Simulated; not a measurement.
Records of electronic-structure calculations.

**How much does Pd in Cu(100), 2x2 scatter?**

The cell holds 56 atoms: 55 Cu and 1 Pd. Cell: a = 5.112 Å, b = 5.112 Å, c = 25.305 Å, α = 90.0°, β = 90.0°, γ = 90.0°. It derives from Cu. Regions: lead, 32 atoms (32 Cu); scattering region, 24 atoms (23 Cu and 1 Pd). The structure is stacked along c, and the current runs across the ab planes.

| Item | Value |
| --- | --- |
| method | plane-wave DFT, PBE, PAW files; relaxation with the lead's layers held; PAW set soft_1 (and 2 further levels or steps) |
| program | unnamed code |
| settings of one run | cutoff 420 eV, 4×4×1 k-mesh, Fermi-Dirac occupations, smearing width 0.1 eV, face Cu(100), defect Pd, site substitutional, lateral cell 2x2, PAW set soft 1 |
| cost | 3 runs, 16 min in all on 4 threads of Arm Neoverse V2, shared host (the runs of this entry) |
| notes | This run has no spin polarisation although its electron count is odd. The program’s warnings: symmetry narrowed by constraints. |
| share of channels that pass, rigid | 0.944 |
| area resistance, rigid | 0.0548 fΩ m² |
| resistivity per at.% from the area resistance, times 3/4, rigid | 0.909 µΩ cm |
| share of channels that pass, relaxed | 0.915 |
| area resistance, relaxed | 0.0850 fΩ m² |
| resistivity per at.% from the area resistance, times 3/4, relaxed | 1.41 µΩ cm |

The plane of defects adds 0.085 fΩ m². Scaled to one atomic per cent that is 1.9 µΩ cm as it stands and 1.4 with the factor 3/4 for isotropic scattering on a spherical Fermi surface. These are rough estimates of the dilute value, not bounds. One Pd in each 2x2 cell reflects 8.5 % of the lead's channels.

[Hosts, paths, dates, database ids (printed as entryN), source tags and the programs' standing remarks are cut or masked in the printed files.]
